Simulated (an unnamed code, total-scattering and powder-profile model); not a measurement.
**SrNiBr6: what the settings do to G(r)**

Space group R-3 (no. 148), a = 6.4258 Å, c = 18.5949 Å.

| site | atom | x | y | z |
| --- | --- | --- | --- | --- |
| 3b | Sr | 1/3 | 2/3 | 1/6 |
| 18f | Br | 0.9301 | 0.6641 | 0.2599 |
| 3a | Ni | 0 | 0 | 0 |

The structure is made up (other elements in a known structure type) and was relaxed with DFT (PBEsol) in that symmetry; it need not be stable.

G(r) = 4πr[ρ(r) − ρ₀] is calculated in real space: each pair gives a Gaussian of variance (Ui + Uj)(1 − δ₂/r² + Qbroad²r²) and weight bi bj/⟨b⟩², damped by exp(−(Qdamp r)²/2) and cut at Qmax. Base settings: X-ray weights (bi = Z), Uiso Sr 0.0082, Br 0.0072, Ni 0.0103 Å², Qmax 22 Å⁻¹, Qdamp 0.06 Å⁻¹, Qbroad 0 Å⁻¹, δ₂ 0 Å², r up to 12.0 Å.

Maxima of clear prominence from the shortest distance on (24 at most), r in Å (G in Å⁻²): 2.38 (0.5), 3.37 (3.0), 4.31 (0.6), 4.81 (0.7), 5.22 (0.2), 5.91 (-0.3), 6.46 (2.3), 7.25 (0.4), 7.89 (0.2), 9.63 (2.4), 11.06 (0.5), 11.65 (2.6).

Change: Qmax to 35.

Maxima: 2.37 (0.5), 3.37 (3.1), 4.31 (0.6), 4.81 (0.7), 5.23 (0.2), 5.90 (-0.3), 6.45 (2.3), 7.25 (0.4), 7.89 (0.2), 9.63 (2.5), 11.06 (0.6), 11.65 (2.6). Against the base, the maximum nearest 2.38 Å goes from 0.5 to 0.5 Å⁻² (shells may merge or split there), the r.m.s. of G beyond 8.4 Å goes from 1.25 to 1.25 and the largest change of G is -0.0 Å⁻², at 9.6 Å. Qmax sets the resolution: a lower cut widens all peaks alike and adds ripples of period 2π/Qmax.

Change: the radiation to neutrons.

Maxima: 2.38 (1.4), 3.37 (2.3), 4.32 (0.2), 4.80 (1.3), 5.23 (0.4), 6.46 (2.2), 7.25 (0.7), 7.91 (0.6), 8.45 (-0.2), 9.62 (2.2), 10.38 (-0.9), 11.06 (1.0), 11.68 (2.9). Against the base, the maximum nearest 2.38 Å goes from 0.5 to 1.4 Å⁻² (shells may merge or split there), the r.m.s. of G beyond 8.4 Å goes from 1.25 to 1.31 and the largest change of G is +0.9 Å⁻², at 2.4 Å. Distances stay, weights change with bi bj.

Change: Qdamp to 0.08.

Maxima: 2.38 (0.5), 3.37 (3.0), 4.31 (0.6), 4.81 (0.7), 5.22 (0.2), 5.91 (-0.3), 6.46 (2.2), 7.25 (0.4), 7.89 (0.2), 9.63 (2.1), 11.06 (0.4), 11.65 (2.1). Against the base, the maximum nearest 2.38 Å goes from 0.5 to 0.5 Å⁻² (shells may merge or split there), the r.m.s. of G beyond 8.4 Å goes from 1.25 to 1.07 and the largest change of G is -0.4 Å⁻², at 11.7 Å. Qdamp scales G by exp(−(Qdamp r)²/2), so it lowers the near peaks least.

Change: δ₂ to 4.

Maxima: 2.38 (1.5), 2.73 (-1.0), 3.37 (3.7), 3.76 (-0.4), 4.31 (0.8), 4.82 (0.9), 5.22 (0.3), 5.91 (-0.2), 6.46 (2.4), 7.25 (0.5), 7.88 (0.3), 9.63 (2.5), 11.06 (0.5), 11.65 (2.6). Against the base, the maximum nearest 2.38 Å goes from 0.5 to 1.5 Å⁻² (shells may merge or split there), the r.m.s. of G beyond 8.4 Å goes from 1.25 to 1.26 and the largest change of G is +1.0 Å⁻², at 2.4 Å. δ₂ narrows mostly the nearest peaks, as correlated motion does.

**Question.** One more setting was changed from the base, and the maxima became 2.35 (0.2), 3.33 (2.3), 4.39 (0.3), 6.48 (1.9), 8.18 (0.0), 9.47 (2.1), 11.75 (1.8). Which, and how?

Against the base, the maximum nearest 2.38 Å goes from 0.5 to 0.2 Å⁻² (shells may merge or split there), the r.m.s. of G beyond 8.4 Å goes from 1.25 to 1.14, the largest change of G is +1.2 Å⁻², at 11.3 Å and the ripple well below the shortest distance goes from 0.00 to 0.08. The change: Qmax to 8. Qmax sets the resolution: a lower cut widens all peaks alike and adds ripples of period 2π/Qmax.

Measured cost of a run of the study that this comes from (unnamed code, cell relaxation, PBEsol, spin-polarised, SrNiBr6, 8 atoms, k-mesh 5×5×5, cutoff 420 eV): 63 s on 4 threads of AMD EPYC 7B13 (Zen 3), shared host.

[A formula made up here can match a known compound.]
